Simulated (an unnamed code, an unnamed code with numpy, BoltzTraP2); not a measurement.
## Strain and the band edges of CsKCl2 (invented, CuAu-ordered zincblende type)

Wanted: volume and shear deformation potentials of CsKCl2 (invented, CuAu-ordered zincblende type), with elastic constants from the same runs. The cell was relaxed beforehand at this level; its volume lies 1.4 % over that of the starting entry.

Program: the unnamed code. Level of theory: DFT PBE, scalar-relativistic, plane waves, PAW. Results are calculated unless marked as measured.

Most raw output is cut from this account.

## 1. Set-up

It takes space group P-4m2 (No. 115, tetragonal). Conventional cell: a = 5.256 Å, b = 5.256 Å, c = 7.453 Å, α = 90.00°, β = 90.00°, γ = 90.00°. Nearest to K lie 4 Cl at 3.09 Å. Nearest to Cs lie 4 Cl at 3.36 Å. Cl has 2 K at 3.09 Å and 2 Cs at 3.36 Å nearest. Farther neighbours and most contacts between anions are not listed.

## 2. Tight relaxation

The runs that follow take small differences, which need a base closer to rest than an ordinary relaxation gives.

File input.yaml:

```yaml
crystal:
  lattice:
    - [5.2562362826, 0.0, 0.0]
    - [0.0, 5.2562362826, 0.0]
    - [0.0, 0.0, 7.4525417808]
  atoms:
    - { symbol: K, position: [0.0, 0.0, 0.0] }
    - { symbol: Cs, position: [0.5, 0.5, 0.5] }
    - { symbol: Cl, position: [0.0, 0.5, 0.2189647359] }
    - { symbol: Cl, position: [0.5, 0.0, 0.7810352641] }
kpoints:
  mp_grid: { grid: [6, 6, 4] }
hamiltonian:
  xc: pbe
scf:
  occupations: { method: fixed }
output:
  forces: true
  stress: true
  eigenvalues: true
relax:
  adjacent_minimum: "off"
  f_tol: 0.001
  max_steps: 60
  cell: { stress_tol: 0.01 }
```

On the command line:

```
$ dft run input.yaml --threads 2 --pin off --max-ram 5120MiB --backend cpu --events-out ev --progress --plain --runs-dir out
```

The job ended after 16 s (2 threads of Intel Xeon Platinum 8488C (Sapphire Rapids), shared host; peak memory 0.52 GiB; 31 s of CPU time).

Step by step:

```
step  energy less that of the first step (eV)  largest force component (eV/Å)  pressure (GPa)  volume (Å³)
   1                                   0.0000                          0.0008           -0.02       205.90
   2                                   0.0000                          0.0001           -0.01       205.76
   3                                   0.0000                          0.0004            0.00       205.52
  4*                                   0.0000                          0.0004            0.00       205.52
```

Relaxation steps marked * repeat the geometry before them on a plane-wave basis chosen anew for their cell, so energy and pressure can jump there.

The run keeps the 8 symmetry operations that it works with, so distortions that break them were not tested.

```
conventional cell, symmetrised  before  after  change
                         a (Å)   5.256  5.254  -0.0 %
                         b (Å)   5.256  5.254  -0.0 %
                         c (Å)   7.453  7.444  -0.1 %
              volume (Å³/atom)   51.47  51.38  -0.2 %
```

This step gave:

* free energy: -9375.0680 eV
* pressure: 0.001748 GPa
* energy per atom: -2343.7670 eV
* volume per atom: 51.38 Å³
* VBM k: -0.5, -0.5, 0
* CBM k: 0, 0, 0
* gap on the ground-state mesh: 4.295 eV
* direct gap on the ground-state mesh: 4.470 eV

The cell shrank by 0.2 % in volume.

## 3. Curvature at the band edges

Central differences along 13 directions give the curvature at each extremum. Two step lengths are used, which the caption names.

File input.yaml:

```yaml
crystal:
  lattice:
    - [5.2544701174, 0.0, 0.0]
    - [0.0, 5.2544701174, 0.0]
    - [0.0, 0.0, 7.4438746759]
  atoms:
    - { symbol: K, position: [0.0, 0.0, 0.0] }
    - { symbol: Cs, position: [0.5, 0.5, 0.5] }
    - { symbol: Cl, position: [0.0, 0.5, 0.2189097041] }
    - { symbol: Cl, position: [0.5, 0.0, 0.7810902959] }
kpoints:
  mp_grid: { grid: [6, 6, 4] }
hamiltonian:
  xc: pbe
scf:
  occupations: { method: gaussian, width: 0.01 }
  n_extra_bands: 10
output:
  eigenvalues: true
  eigenstates:
    kpoints:
      - [0.0, 0.0, 0.0]
      - [0.006690199, 0.0, 0.0]
      - [0.0, 0.006690199, 0.0]
      - [0.0, 0.0, 0.009477836]
      - [0.004730685, 0.004730685, 0.0]
      - [0.004730685, -0.004730685, 0.0]
      - [0.004730685, 0.0, 0.006701842]
      - [0.004730685, 0.0, -0.006701842]
      [... 98 more points cut here ...]
checkpoint:
  read: start.run
  write: ck
  compress: false
  write_wavefunctions: false
  write_every: 100000
```

Wall time 16 s (2 threads); peak memory 0.61 GiB; 32 s of CPU time.

Numbers from this step:

| Quantity | Value |
| --- | --- |
| free energy | -9375.0681 eV |
| gap | 4.295 eV |
| direct gap on the ground-state mesh | 4.469 eV |
| least direct gap at the extrema | 4.470 eV |

Principal masses from central differences at 0.008 and 0.03 1/Å; none where several bands meet, where no mass tensor could be fitted or where the gap at the point is too small for a parabola. Band extrema:

```
      band  point    k1    k2  k3  valleys in the zone  degeneracy  E - E_VBM (eV)  direct gap there (eV)  m1 (m_e)  m2 (m_e)  m3 (m_e)  DOS mass of one valley (m_e)  conductivity mass (m_e)  non-parabolicity (1/eV)
conduction      Γ     0     0   0                    1           1           4.295                   4.47     0.541     0.541     0.562                         0.548                    0.548                        -
   valence      M  -0.5  -0.5   0                    1           1               0                  6.091      2.39      5.62      5.62                          4.22                     3.87                        -
```

The refined gap is 4.295 eV, within a few meV of the value on the ground-state mesh. Spin–orbit coupling is left out, and with these heavy atoms it can move the edges and change the masses.

## 4. Strained cell: uniform, +0.5 %

Uniform scaling of the cell gives the volume potentials and the stiffness against it.

The cell differs from the one that the last finished run ended in (a 5.254 → 5.281 Å, b 5.254 → 5.281 Å, c 7.444 → 7.481 Å).

File input.yaml:

```yaml
crystal:
  lattice:
    - [5.280742468, 0.0, 0.0]
    - [0.0, 5.280742468, 0.0]
    - [0.0, 0.0, 7.4810940493]
  atoms:
    - { symbol: K, position: [0.0, 0.0, 0.0] }
    - { symbol: Cs, position: [0.5, 0.5, 0.5] }
    - { symbol: Cl, position: [0.0, 0.5, 0.2189097041] }
    - { symbol: Cl, position: [0.5, 0.0, 0.7810902959] }
kpoints:
  mp_grid: { grid: [4, 4, 4] }
hamiltonian:
  xc: pbe
scf:
  occupations: { method: gaussian, width: 0.01 }
  n_extra_bands: 7
output:
  forces: true
  stress: true
  eigenvalues: true
  eigenstates: { kpoints: [[0.0, 0.0, 0.0], [0.5, 0.5, 0.0]] }
  write_potential: true
  volumetric_format: npy
relax:
  adjacent_minimum: "off"
  f_tol: 0.002
  max_steps: 30
```

Elapsed: 8.2 s, on 2 threads; peak memory 0.5 GiB.

No atom moved by 0.005 Å in the relaxation.

A gap read on the k-mesh alone can miss the band edges.

From the run's Fermi level; bands 1 to 16 are filled. Levels at the listed points:

```
 k1   k2  k3  band 14 (eV)  band 15 (eV)  band 16 (eV)  band 17 (eV)  band 18 (eV)  band 19 (eV)
  0    0   0        -2.417        -2.306        -2.306         2.139         3.873         4.347
0.5  0.5   0        -2.316        -2.316        -2.139         3.946         4.048         4.048
```

The pressure is -0.14 GPa.

## 5. Strained cell: uniform, -0.5 %

The same strain reversed: the difference of the two runs gives the linear term.

The cell differs from the one that the last finished run ended in (a 5.281 → 5.228 Å, b 5.281 → 5.228 Å, c 7.481 → 7.407 Å).

input.yaml, as its differences from that of step 4:

```diff
@@ -2,5 +2,5 @@
   lattice:
-    - [5.280742468, 0.0, 0.0]
-    - [0.0, 5.280742468, 0.0]
-    - [0.0, 0.0, 7.4810940493]
+    - [5.2281977668, 0.0, 0.0]
+    - [0.0, 5.2281977668, 0.0]
+    - [0.0, 0.0, 7.4066553025]
   atoms:
```

Wall time 6.1 s (2 threads); peak memory 0.5 GiB.

No atom moved by 0.005 Å in the relaxation.

From the run's Fermi level; bands 1 to 16 are filled. Levels at the listed points:

```
 k1   k2  k3  band 14 (eV)  band 15 (eV)  band 16 (eV)  band 17 (eV)  band 18 (eV)  band 19 (eV)
  0    0   0        -2.462        -2.339        -2.339         2.157         3.873         4.357
0.5  0.5   0        -2.348        -2.348        -2.157         3.942         4.059         4.059
```

The pressure is 0.15 GPa.

## 6. Strained cell: along x, +0.5 %

A stretch along x gives the potentials and stresses for that axis.

The cell differs from the one that the last finished run ended in (a 5.228 → 5.281 Å, b 5.228 → 5.254 Å, c 7.407 → 7.444 Å).

input.yaml, as its differences from that of step 5:

```diff
@@ -2,5 +2,5 @@
   lattice:
-    - [5.2281977668, 0.0, 0.0]
-    - [0.0, 5.2281977668, 0.0]
-    - [0.0, 0.0, 7.4066553025]
+    - [5.280742468, 0.0, 0.0]
+    - [0.0, 5.2544701174, 0.0]
+    - [0.0, 0.0, 7.4438746759]
   atoms:
```

Run time: 11 s. Hardware: 2 threads; peak memory 0.53 GiB; 22 s of CPU time.

No atom moved by 0.005 Å in the relaxation.

From the run's Fermi level; bands 1 to 16 are filled. Levels at the listed points:

```
 k1   k2  k3  band 14 (eV)  band 15 (eV)  band 16 (eV)  band 17 (eV)  band 18 (eV)  band 19 (eV)
  0    0   0        -2.432         -2.32        -2.315         2.145         3.876         4.354
0.5  0.5   0        -2.327        -2.325        -2.145         3.945         4.047         4.055
```

## 7. Strained cell: along x, -0.5 %

The cell differs from the one that the last finished run ended in (a 5.281 → 5.228 Å).

input.yaml, as its differences from that of step 6:

```diff
@@ -2,3 +2,3 @@
   lattice:
-    - [5.280742468, 0.0, 0.0]
+    - [5.2281977668, 0.0, 0.0]
     - [0.0, 5.2544701174, 0.0]
```

The job ended after 11 s (2 threads; peak memory 0.52 GiB).

No atom moved by 0.005 Å in the relaxation.

From the run's Fermi level; bands 1 to 16 are filled. Levels at the listed points:

```
 k1   k2  k3  band 14 (eV)  band 15 (eV)  band 16 (eV)  band 17 (eV)  band 18 (eV)  band 19 (eV)
  0    0   0        -2.447         -2.33        -2.325         2.151          3.87          4.35
0.5  0.5   0        -2.339        -2.337        -2.151         3.941         4.053         4.061
```

## 8. Strained cell: along z, +0.5 %

A stretch along z gives the potentials and stresses for that axis.

The cell differs from the one that the last finished run ended in (a 5.228 → 5.254 Å, c 7.444 → 7.481 Å).

input.yaml, as its differences from that of step 7:

```diff
@@ -2,5 +2,5 @@
   lattice:
-    - [5.2281977668, 0.0, 0.0]
+    - [5.2544701174, 0.0, 0.0]
     - [0.0, 5.2544701174, 0.0]
-    - [0.0, 0.0, 7.4438746759]
+    - [0.0, 0.0, 7.4810940493]
   atoms:
```

The job ended after 8 s (2 threads; peak memory 0.5 GiB).

From the run's Fermi level; bands 1 to 16 are filled. Levels at the listed points:

```
 k1   k2  k3  band 14 (eV)  band 15 (eV)  band 16 (eV)  band 17 (eV)  band 18 (eV)  band 19 (eV)
  0    0   0        -2.432        -2.316        -2.316         2.145         3.868         4.344
0.5  0.5   0        -2.328        -2.328        -2.145         3.943         4.054         4.054
```

## 9. Strained cell: along z, -0.5 %

The opposite sign, so that central differences cancel the even orders.

The cell differs from the one that the last finished run ended in (c 7.481 → 7.407 Å).

input.yaml, as its differences from that of step 8:

```diff
@@ -4,3 +4,3 @@
     - [0.0, 5.2544701174, 0.0]
-    - [0.0, 0.0, 7.4810940493]
+    - [0.0, 0.0, 7.4066553025]
   atoms:
```

The job ended after 5.9 s (2 threads; peak memory 0.5 GiB).

From the run's Fermi level; bands 1 to 16 are filled. Levels at the listed points:

```
 k1   k2  k3  band 14 (eV)  band 15 (eV)  band 16 (eV)  band 17 (eV)  band 18 (eV)  band 19 (eV)
  0    0   0        -2.447        -2.329        -2.329         2.151         3.879          4.36
0.5  0.5   0        -2.336        -2.336        -2.151         3.946         4.053         4.053
```

## 10. Deformation potentials

Levels of different cells share no zero. Differences between bands need none; single edges are taken against the potential at the nuclei and a deep semicore band.

This step: DFT PBE, scalar-relativistic, plane waves, PAW (unnamed code with numpy post-processing).

Numbers from this step:

* modulus for uniform scaling (Voigt): 9.5 GPa
* conduction volume potential: 1.342 eV, from the deepest semicore band
* valence volume potential: 2.54 eV, from the deepest semicore band
* longitudinal constants: 12.5, 12.5, 10 GPa, along x, y and z of the run's Cartesian frame, ions relaxed
* effective acoustic potentials: 1.29, 2.46 eV, electrons and holes, as the scattering model takes them: the volume part, with a shear part where a uniaxial potential or b and d were obtained; below cubic symmetry the r.m.s. over the strain directions that were run, each counted once
* bulk modulus: 9.5 GPa
* volume deformation potential of the gap: -1.198 eV, dE_gap/dlnV
* pressure coefficient of the gap: 125.7 meV/GPa

Central differences at +-0.005; hydro per unit volume strain; mean over a degenerate set; potential at the nuclei: smooth potential under a Gaussian of 0.2 Å, mean over atoms; neither reference gives absolute potentials. Deformation, by row:

```
strain        band  point  kx (Å⁻¹)  ky (Å⁻¹)  kz (Å⁻¹)  dE/d(strain), from the electrostatic potential at the nuclei (eV)  the same from the deepest semicore band (eV)  lowest branch less the mean (eV)  highest branch less the mean (eV)
 hydro  conduction      Γ         0         0         0                                                             -0.222                                         1.342                                 -                                  -
 hydro     valence      M    -0.598    -0.598         0                                                              0.976                                          2.54                                 -                                  -
    xx  conduction      Γ         0         0         0                                                             -0.196                                          1.58                                 -                                  -
    xx     valence      M    -0.598    -0.598         0                                                              1.015                                         2.791                                 -                                  -
    zz  conduction      Γ         0         0         0                                                             -0.262                                         0.902                                 -                                  -
    zz     valence      M    -0.598    -0.598         0                                                              0.907                                         2.072                                 -                                  -
```

One per cent more volume, by uniform scaling, moves the gap of 4.29 eV by -12 meV.

## 11. Outcome

```
modulus for uniform scaling (Voigt)     : 9.5 GPa
conduction volume potential             : 1.342 eV, from the deepest semicore band
valence volume potential                : 2.54 eV, from the deepest semicore band
longitudinal constants                  : 12.5, 12.5, 10 GPa, along x, y and z of the run's Cartesian frame, ions relaxed
effective acoustic potentials           : 1.29, 2.46 eV, electrons and holes, as the scattering model takes them: the volume part, with a shear part where a uniaxial potential or b and d were obtained; below cubic symmetry the r.m.s. over the strain directions that were run, each counted once
bulk modulus                            : 9.5 GPa
volume deformation potential of the gap : -1.198 eV, dE_gap/dlnV
pressure coefficient of the gap         : 125.7 meV/GPa
```

What this shows: The gap changes by -1.20 eV per unit of uniform volume strain, and by 126 meV per GPa of hydrostatic pressure. Uniform shrinking of the cell opens the gap. Differences between bands need no reference. Shifts of a single edge depend on the reference, and neither one used here is absolute. Spin–orbit coupling is left out, which can shift and split bands of the heavier elements. The structure was built on a prototype and is not known to exist; its stability against other structures was not tested.

[Launcher and loader lines and one remark on files are left out of these logs.]

[Logs are printed without paths, hosts, clocks, repeated set-up lines and the standing remarks that a program may print on its own settings, such as how far it seeks lower states.]

[Hosts, paths, dates, database ids (printed as entryN), source tags and the programs' standing remarks are cut or masked in the printed files.]
